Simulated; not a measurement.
## W2CF2 monolayer: from the cell to its phonons

How does W2CF2 monolayer vibrate, and is this structure a minimum?

Calculated with an electronic-structure code; DFT PBE, scalar-relativistic, plane waves, PAW; PAW set soft_1.

## 1. The starting structure

The cell holds 5 atoms: 1 C, 2 W and 2 F. Cell: a = 2.900 Å, b = 2.900 Å, c = 20.000 Å, α = 90.0°, β = 90.0°, γ = 120.0°. Vacuum lies along c.

Coordinates:

```cif
data_structure
_symmetry_space_group_name_H-M 'P 1'
_symmetry_Int_Tables_number 1
_cell_length_a 2.9000
_cell_length_b 2.9000
_cell_length_c 20.0000
_cell_angle_alpha 90.000
_cell_angle_beta 90.000
_cell_angle_gamma 120.000
_cell_volume 145.67
loop_
_atom_site_label
_atom_site_type_symbol
_atom_site_fract_x
_atom_site_fract_y
_atom_site_fract_z
_atom_site_occupancy
C1 C 0.00000 0.00000 0.50000 1
W2 W 0.33333 0.66667 0.56000 1
W3 W 0.66667 0.33333 0.44000 1
F4 F 0.66667 0.33333 0.61750 1
F5 F 0.33333 0.66667 0.38250 1
```

## 2. Coarse relaxation

The start is far from rest, so a relaxation with loose tolerances brings it close first.

The program solves this slab on a cell height of its own, 33.2 Å, in place of the one typed.

input.yaml

```yaml
crystal:
  lattice:
    - [2.9, 0.0, 0.0]
    - [-1.45, 2.51147, 0.0]
    - [0.0, 0.0, 20.0]
  atoms:
    - { symbol: C, position: [0.0, 0.0, 0.5] }
    - { symbol: W, position: [0.333333, 0.666667, 0.56] }
    - { symbol: W, position: [0.666667, 0.333333, 0.44] }
    - { symbol: F, position: [0.666667, 0.333333, 0.6175] }
    - { symbol: F, position: [0.333333, 0.666667, 0.3825] }
  periodic: [true, true, false]
kpoints:
  mp_grid: { grid: [9, 9, 1] }
hamiltonian:
  xc: pbe
  pseudopotentials: { kind: paw, paw: { folder: soft_1 } }
scf:
  occupations: { method: gaussian, width: 0.1 }
output:
  forces: true
  stress: true
  eigenvalues: true
relax:
  adjacent_minimum: "off"
  f_tol: 0.05
  max_steps: 80
  cell: { stress_2d_tol: 0.02 }
```

Started as:

```bash
> dft run input.yaml --threads 4 --pin off --max-ram 16384MiB --backend cpu --events-out ev --progress --plain --runs-dir out
```

Numbers of over 12 decimals in the logs are rounded to 6 here.

The program printed:

```text
Warning: crystal.periodic: the lattice vector that does not repeat stood 0.000° off the slab's normal, 20.000 Å along it as the deck builds it. The run solves the slab on a vector along the normal, 33.200 Å long, with every atom where it was (on the deck's vector they left 15.30 Å outside them, and the widest stretch free of ions among them is 1.20 Å). A fractional position that the run reports is one of the run's ce [...]
[...]
[key lines of the parts left out:]
Free energy (F): -22637.246852 eV
Fermi energy:    -5.798130 eV
P = ½ c Tr σ = -1.5059 N/m
```

Elapsed: 27 s, on 4 threads of Arm Neoverse N1, shared host; peak memory 0.57 GiB.

The run ended with an error before the relaxation met all its tests.

The program's message: “this geometry's ions and any external_charges that add to its thickness leave 10.45 Å inside the cut of a slab, less than keeps its energies, forces and levels apart from the length of the vector that …”

## 3. Bringing the structure to rest

The cell and atoms are relaxed, since residual forces and stress would shift the frequencies.

The program solves this slab on a cell height of its own, 35.7 Å, in place of the one typed.

input.yaml

```yaml
crystal:
  lattice:
    - [2.8650772766, 0.0, 0.0]
    - [-1.4325386383, 2.4812297053, 0.0]
    - [0.0, 0.0, 33.2]
  atoms:
    - { symbol: C, position: [0.0, 0.0, 0.3012048193] }
    - { symbol: W, position: [0.3333333333, 0.6666666667, 0.3423521432] }
    - { symbol: W, position: [0.6666666667, 0.3333333333, 0.2600574954] }
    - { symbol: F, position: [0.6666666667, 0.3333333333, 0.3904487921] }
    - { symbol: F, position: [0.3333333333, 0.6666666667, 0.2119608465] }
  periodic: [true, true, false]
kpoints:
  mp_grid: { grid: [15, 15, 1] }
hamiltonian:
  xc: pbe
  pseudopotentials: { kind: paw, paw: { folder: soft_1 } }
scf:
  occupations: { method: gaussian, width: 0.1 }
output:
  forces: true
  stress: true
  eigenvalues: true
  write_density: true
  write_potential: true
  elf: true
  volumetric_format: npy
relax:
  adjacent_minimum: "off"
  f_tol: 0.005
  max_steps: 80
  cell: { stress_2d_tol: 0.02 }
```

The program printed:

```text
[...]
Crystal: 5 atoms, lattice volume = 253.444 Å³
Basis set: ecut = 420 eV, 4967 PW (Γ), exchange–correlation on 40×40×480 points (8 copies of the dense FFT grid, shifted against one another)
Bands: 28, of which v1, the nominal top of the filled ones, is band 23 counted from 1 (22 counted from 0)
Symmetry: 12 space group operations
[...]
k-points: 27 of 225
[...]
SCF iter   1: F=—  HF=-22640.763996 eV  |F-HF|=—  |Δ(HF+E_count)|=         —  Δρ=6.13e-2  dr2=1.44e1  ethr=3.10e-3  ⟨swp⟩=13.0  Hψ=5680  notcnv=0
[...]
SCF iter   9: F=-22637.298445 eV  HF=-22637.298445 eV  |F-HF|=5.69e-8  |Δ(HF+E_count)|=   3.17e-7  Δρ=1.61e-6  dr2=4.59e-9  ethr=2.17e-10  ⟨swp⟩=25.4  Hψ=10048  notcnv=0
SCF 1 converged in 9 iterations: F = -22637.298445 eV  dr2 = 4.59e-9
[...]
relax step   1: F+E_penalty+E_count = -22637.29844480 eV  Δ(F+E_penalty+E_count) = +0.000e0 eV  max|allowed force component| = 4.116e-1 eV/Å  Δτ_max = 0.0000 Å  P = -1.138 N/m  Ω = 253.444 Å³  fix = [c, alpha, beta]  reactions: c -0.000 N/m  (9 SCF iters, dr2 threshold 1.00e-7 eV, accepted)
Crystal: 5 atoms, lattice volume = 250.995 Å³
Basis set: ecut = 420 eV, 4919 PW (Γ), exchange–correlation on 40×40×480 points (8 copies of the dense FFT grid, shifted against one another)
[...]
SCF iter   7: F=-22637.309438 eV  HF=-22637.309438 eV  |F-HF|=7.43e-8  |Δ(HF+E_count)|=   8.16e-8  Δρ=1.42e-6  dr2=2.94e-9  ethr=1.07e-10  ⟨swp⟩=13.6  Hψ=8155  notcnv=0
SCF 2 converged in 7 iterations: F = -22637.309438 eV  dr2 = 2.94e-9
relax step   2: F+E_penalty+E_count = -22637.30943824 eV  Δ(F+E_penalty+E_count) = -1.099e-2 eV  max|allowed force component| = 1.531e-2 eV/Å  Δτ_max = 0.0186 Å  P = +0.219 N/m  Ω = 250.995 Å³  energy of the carried Pulay correction = +1.195e-3 eV  fix = [c, alpha, beta]  reactions: c +0.000 N/m  (7 SCF iters, dr2 threshold 5.00e-7 eV, accepted)
Crystal: 5 atoms, lattice volume = 251.198 Å³
Basis set: ecut = 420 eV, 4943 PW (Γ), exchange–correlation on 40×40×480 points (8 copies of the dense FFT grid, shifted against one another)
[...]
SCF iter   5: F=-22637.309395 eV  HF=-22637.309395 eV  |F-HF|=1.27e-7  |Δ(HF+E_count)|=   2.58e-7  Δρ=2.58e-6  dr2=3.12e-8  ethr=1.03e-10  ⟨swp⟩=19.3  Hψ=9189  notcnv=0
SCF 3 converged in 5 iterations: F = -22637.309395 eV  dr2 = 3.12e-8
relax step   3: F+E_penalty+E_count = -22637.30939513 eV  Δ(F+E_penalty+E_count) = +4.311e-5 eV  max|allowed force component| = 7.474e-3 eV/Å  Δτ_max = 0.0021 Å  P = -0.086 N/m  Ω = 251.198 Å³  energy of the carried Pulay correction = +1.095e-3 eV  fix = [c, alpha, beta]  reactions: c -0.000 N/m  (5 SCF iters, dr2 threshold 4.75e-8 eV, accepted)
[...]
relax step   4: F+E_penalty+E_count = -22637.30944121 eV  Δ(F+E_penalty+E_count) = -4.608e-5 eV  max|allowed force component| = 1.038e-3 eV/Å  Δτ_max = 0.0003 Å  P = +0.004 N/m  Ω = 251.120 Å³  energy of the carried Pulay correction = +1.133e-3 eV  fix = [c, alpha, beta]  reactions: c +0.000 N/m  (4 SCF iters, dr2 threshold 7.27e-9 eV, accepted)
[...]
relax step   5: F+E_penalty+E_count = -22637.30838471 eV  Δ(F+E_penalty+E_count) = +1.056e-3 eV  max|allowed force component| = 1.025e-3 eV/Å  Δτ_max = 0.0000 Å  P = -0.030 N/m  Ω = 251.120 Å³  fix = [c, alpha, beta]  reactions: c -0.000 N/m  stress off target by 2.99e-2 N/m on what of the cell is left free  SCF on the basis re-selected at this cell (its energy is not comparable with the rows above)  (7 SCF iters)
[...]
relax step   6: F+E_penalty+E_count = -22637.30840294 eV  Δ(F+E_penalty+E_count) = -1.823e-5 eV  max|allowed force component| = 7.669e-4 eV/Å  Δτ_max = 0.0001 Å  P = -0.004 N/m  Ω = 251.085 Å³  energy of the carried Pulay correction = +1.714e-5 eV  fix = [c, alpha, beta]  reactions: c -0.000 N/m  (5 SCF iters, dr2 threshold 8.81e-10 eV, accepted)
[...]
SCF iter   1: F=—  HF=-22637.308350 eV  |F-HF|=—  |Δ(HF+E_count)|=         —  Δρ=1.36e-6  dr2=2.25e-9  ethr=1.29e-7  ⟨swp⟩=7.4  Hψ=10056  notcnv=0
eigensolver tolerance schedule: the retry pair's looser diagonalisation over-reported the residual by 26289.57 of it (diagonalisation noise at an unbounded share of the residual, at the tolerance the schedule requests for it); recorded, not acted on — ethr = c·dr2/N_el stays at c = 1.0e-1
SCF iter   2: F=—  HF=-22637.308381 eV  |F-HF|=—  |Δ(HF+E_count)|=   3.10e-5  Δρ=1.46e-6  dr2=3.43e-9  ethr=4.89e-12  ⟨swp⟩=7.4  Hψ=3874  notcnv=0
[...]
SCF iter   5: F=-22637.308381 eV  HF=-22637.308381 eV  |F-HF|=1.82e-11  |Δ(HF+E_count)|=  8.73e-11  Δρ=1.93e-8  dr2=1.32e-12  ethr=1.00e-12  ⟨swp⟩=14.3  Hψ=6892  notcnv=0
SCF 7 converged in 5 iterations: F = -22637.308381 eV  dr2 = 1.32e-12
relax step   7: F+E_penalty+E_count = -22637.30838081 eV  Δ(F+E_penalty+E_count) = +2.213e-5 eV  max|allowed force component| = 7.637e-4 eV/Å  Δτ_max = 0.0000 Å  P = -0.004 N/m  Ω = 251.085 Å³  fix = [c, alpha, beta]  reactions: c -0.000 N/m  stress off target by 3.83e-3 N/m on what of the cell is left free  SCF on the basis re-selected at this cell (its energy is not comparable with the rows above)  (5 SCF iters)
[...]
WARN: The input density's exchange-correlation potential varies sharply where the density is thin. Do not read a vacuum level from v_tot or v_xc, or from such a field of the output density. On a cell that repeats whose density bears no net charge and no dipole along the vacuum's axis use v_es (v_loc + v_h of the components); under efield.dipole_correction with no amplitude use v_es + v_field, which holds any external [...]
SCF converged after 5 iterations
Free energy (F): -22637.308381 eV
[...]
Internal energy: -22637.288739 eV  (E = F + TS)
E sigma→0 (E₀):  -22637.298560 eV
Entropy (-TS):   -0.019642 eV (-3.928 meV/atom)
Fermi energy:    -5.659341 eV
[...]
--- Forces (eV/Å), atoms counted from 1 ---
  atom   1  C      0.00000000     0.00000000     0.00000000
  atom   2  W      0.00000000    -0.00000000     0.00076371
  atom   3  W      0.00000000     0.00000000    -0.00076371
  atom   4  F     -0.00000000    -0.00000000    -0.00020333
  atom   5  F      0.00000000     0.00000000     0.00020333
  max |Σ_I F_I| component: 2.54e-17 eV/Å
--- 2D stress c σ (N/m, compression-positive) ---
       -0.003828       0.000000      -0.000000
        0.000000      -0.003828      -0.000000
       -0.000000      -0.000000      -0.000000
  P = ½ c Tr σ = -0.0038 N/m
--- Band table (eV; the first three rows and the last of 27) ---
  k-point 0: bands = [... 19 lower, -9.1119, -9.1119, -7.0593, -7.0593, -5.3350, -5.0239, -5.0239, -4.6889, ... 1 higher]
  k-point 1: bands = [... 19 lower, -9.1265, -9.0939, -7.2604, -6.9210, -5.3915, -5.2374, -5.1320, -4.7046, ... 1 higher]
  k-point 2: bands = [... 19 lower, -9.1654, -8.9382, -7.6345, -6.5081, -5.8453, -5.4149, -5.1636, -4.4933, ... 1 higher]
  k-point 26: bands = [... 19 lower, -11.4577, -6.9216, -5.9722, -5.7528, -5.7528, -4.1457, -4.1457, -2.3922, ... 1 higher]
--- Relaxed structure (5 steps of the walk, 5 accepted, 2 SCFs on fresh bases) ---
  F+E_penalty+E_count = -22637.30838081 eV   max|allowed force component| = 7.637e-4 eV/Å   (the final SCF, on the basis selected at the relaxed cell)
  cell:  # Å, volume = 251.0852 Å³
    - [2.851712, 0.0, 0]
    - [-1.425856, 2.469655, 0]
    - [0, 0, 35.65159958784]
  atoms:
    - { symbol: C, position: [0, 0, 0.280492] }
    - { symbol: W, position: [0.333333, 0.666667, 0.319366] }
    - { symbol: W, position: [0.666667, 0.333333, 0.241619] }
    - { symbol: F, position: [0.666667, 0.333333, 0.363668] }
    - { symbol: F, position: [0.333333, 0.666667, 0.197316] }
```

Elapsed: 57 s, on 4 threads; peak memory 0.65 GiB; 3.6 min of CPU time.

The steps of the relaxation:

| step | energy less that of the first step (eV) | largest force component (eV/Å) | volume (Å³) |
| --- | --- | --- | --- |
| 1 | 0.0000 | 0.4116 | 253.44 |
| 2 | -0.0110 | 0.0153 | 250.99 |
| 3 | -0.0109 | 0.0075 | 251.20 |
| 4 | -0.0110 | 0.0010 | 251.12 |
| 5* | -0.0099 | 0.0010 | 251.12 |
| 6 | -0.0100 | 0.0008 | 251.09 |
| 7* | -0.0099 | 0.0008 | 251.09 |

Relaxation steps marked * repeat the geometry before them on a plane-wave basis chosen anew for their cell, so energy and pressure can jump there.

The run keeps the 12 symmetry operations that it works with, so distortions that break them were not tested.

| cell as run | before | after | change |
| --- | --- | --- | --- |
| a (Å) | 2.865 | 2.852 | -0.5 % |
| b (Å) | 2.865 | 2.852 | -0.5 % |

The atoms that moved most (Å, along periodic axes as changes of fractional coordinates times the final cell, across vacuum about the mean position):

| atom | dx | dy | dz | length |
| --- | --- | --- | --- | --- |
| W2 | 0.000 | 0.000 | 0.020 | 0.020 |
| W3 | 0.000 | 0.000 | -0.020 | 0.020 |

Final coordinates:

```cif
data_structure
_symmetry_space_group_name_H-M 'P 1'
_symmetry_Int_Tables_number 1
_cell_length_a 2.8517
_cell_length_b 2.8517
_cell_length_c 35.6516
_cell_angle_alpha 90.000
_cell_angle_beta 90.000
_cell_angle_gamma 120.000
_cell_volume 251.09
loop_
_atom_site_label
_atom_site_type_symbol
_atom_site_fract_x
_atom_site_fract_y
_atom_site_fract_z
_atom_site_occupancy
C1 C 0.00000 0.00000 0.28049 1
W2 W 0.33333 0.66667 0.31937 1
W3 W 0.66667 0.33333 0.24162 1
F4 F 0.66667 0.33333 0.36367 1
F5 F 0.33333 0.66667 0.19732 1
```

This step gave:

```yaml
gap_on_the_k_mesh: 0 eV
area_per_atom: 1.409 Å²
```

Valence density in the ac plane at fractional y = 0.333, with atoms of W and F within 0.2 Å of it. It is the smooth field of the valence electrons, not physical close to the nuclei.

Values in units of 1e0 e/Å³, 24 rows by 15 columns, each cell a mean:
```
0.0 0.0 0.0 0.0 0.0 0.0 0.0 0.0 0.0 0.0 0.0 0.0 0.0 0.0 0.0
0.0 0.0 0.0 0.0 0.0 0.0 0.0 0.0 0.0 0.0 0.0 0.0 0.0 0.0 0.0
0.0 0.0 0.0 0.0 0.0 0.0 0.0 0.0 0.0 0.0 0.0 0.0 0.0 0.0 0.0
0.0 0.0 0.0 0.0 0.0 0.0 0.0 0.0 0.0 0.0 0.0 0.0 0.0 0.0 0.0
0.0 0.0 0.0 0.0 0.0 0.0 0.0 0.0 0.0 0.0 0.0 0.0 0.0 0.0 0.0
0.0 0.0 0.0 0.0 0.0 0.0 0.0 0.0 0.0 0.0 0.0 0.0 0.0 0.0 0.0
0.0 0.0 0.0 0.0 0.0 0.0 0.0 0.0 0.0 0.0 0.0 0.0 0.0 0.0 0.0
0.0 0.0 0.0 0.0 0.0 0.0 0.0 0.0 0.0 0.0 0.0 0.0 0.0 0.0 0.0
0.0 0.0 0.0 0.0 0.0 0.0 0.0 0.0 0.0 0.0 0.0 0.0 0.0 0.0 0.0
0.0 0.0 0.0 0.0 0.0 0.0 0.0 0.0 0.0 0.0 0.0 0.0 0.0 0.0 0.0
0.0 0.0 0.0 0.0 0.0 0.0 0.0 0.0 0.0 0.0 0.0 0.0 0.0 0.0 0.0
0.0 0.0 0.0 0.0 0.0 0.0 0.0 0.0 0.0 0.0 0.0 0.0 0.0 0.0 0.0
0.0 0.0 0.0 0.0 0.0 0.0 0.0 0.0 0.0 0.0 0.0 0.0 0.0 0.0 0.0
0.0 0.0 0.0 0.0 0.0 0.0 0.0 0.0 0.0 0.0 0.0 0.0 0.0 0.0 0.0
0.1 0.0 0.0 0.0 0.0 0.1 0.1 0.3 0.6 1.0 1.2 1.0 0.6 0.3 0.1
0.3 0.3 0.3 0.3 0.3 0.3 0.5 1.2 2.9 5.2 6.3 5.2 2.9 1.2 0.5
0.7 0.9 1.0 1.0 0.9 0.7 0.5 0.4 0.3 0.3 0.2 0.3 0.3 0.4 0.5
0.5 0.5 0.5 0.5 0.5 0.5 0.7 1.1 1.6 1.9 2.0 1.9 1.6 1.1 0.7
0.5 0.4 0.3 0.3 0.4 0.5 1.0 2.0 3.0 3.4 3.4 3.4 3.0 2.0 1.0
0.2 0.2 0.3 0.3 0.2 0.2 0.1 0.1 0.1 0.0 0.0 0.0 0.1 0.1 0.1
0.0 0.0 0.0 0.0 0.0 0.0 0.0 0.0 0.0 0.0 0.0 0.0 0.0 0.0 0.0
0.0 0.0 0.0 0.0 0.0 0.0 0.0 0.0 0.0 0.0 0.0 0.0 0.0 0.0 0.0
0.0 0.0 0.0 0.0 0.0 0.0 0.0 0.0 0.0 0.0 0.0 0.0 0.0 0.0 0.0
0.0 0.0 0.0 0.0 0.0 0.0 0.0 0.0 0.0 0.0 0.0 0.0 0.0 0.0 0.0
```
Columns run along a (2.9 Å), rows up along c (35.7 Å). Atoms in or near the plane, at fractional coordinates: W at (0.67, 0.24), F at (0.67, 0.36).

Electrostatic potential energy in the ac plane at fractional y = 0.333, with atoms of W and F within 0.2 Å of it. With pseudopotentials it is smooth inside the atoms' cores, unlike the true potential.

Ten even steps from '0' (-32 eV) to '9' (0 eV), each cell a mean:
```
999999999999999
999999999999999
999999999999999
999999999999999
999999999999999
999999999999999
999999999999999
999999999999999
999999999999999
999999999999999
999999999999999
999999999999999
999999999999999
999999999999999
999999997777799
776677742111247
421124567787765
667766433222334
467764210000012
999999999999999
999999999999999
999999999999999
999999999999999
999999999999999
```
Columns run along a (2.9 Å; values clipped at the 3rd and 97th percentile), rows up along c (35.7 Å). Atoms in or near the plane, at fractional coordinates: W at (0.67, 0.24), F at (0.67, 0.36).

ELF in the ac plane at fractional y = 0.333, with atoms of W and F within 0.2 Å of it. It is the smooth field of the valence electrons, not physical close to the nuclei.

Ten even steps from '_' (0.00) to '@' (0.60), each cell a mean:
```
______________________________
______________________________
______________________________
______________________________
______________________________
______________________________
______________________________
______________________________
______________________________
______________________________
______________________________
______________________________
______________________________
______________________________
::________::==**##%%%%%%##**==
==::::::::==##@@@@@@%%@@@@@@##
++********++==================
##%%@@@@%%##******************
----====----++####******####++
++##%%%%##++--..__________..::
______________________________
______________________________
______________________________
______________________________
```
Columns run along a (2.9 Å), rows up along c (35.7 Å). Atoms in or near the plane, at fractional coordinates: W at (0.67, 0.24), F at (0.67, 0.36).

[end of part 1 of 3]

[Logs are printed without paths, hosts, clocks, repeated set-up lines and the standing remarks that a program may print on its own settings, such as how far it seeks lower states.]

[Hosts, paths, dates, database ids (printed as entryN), source tags and the programs' standing remarks are cut or masked in the printed files.]
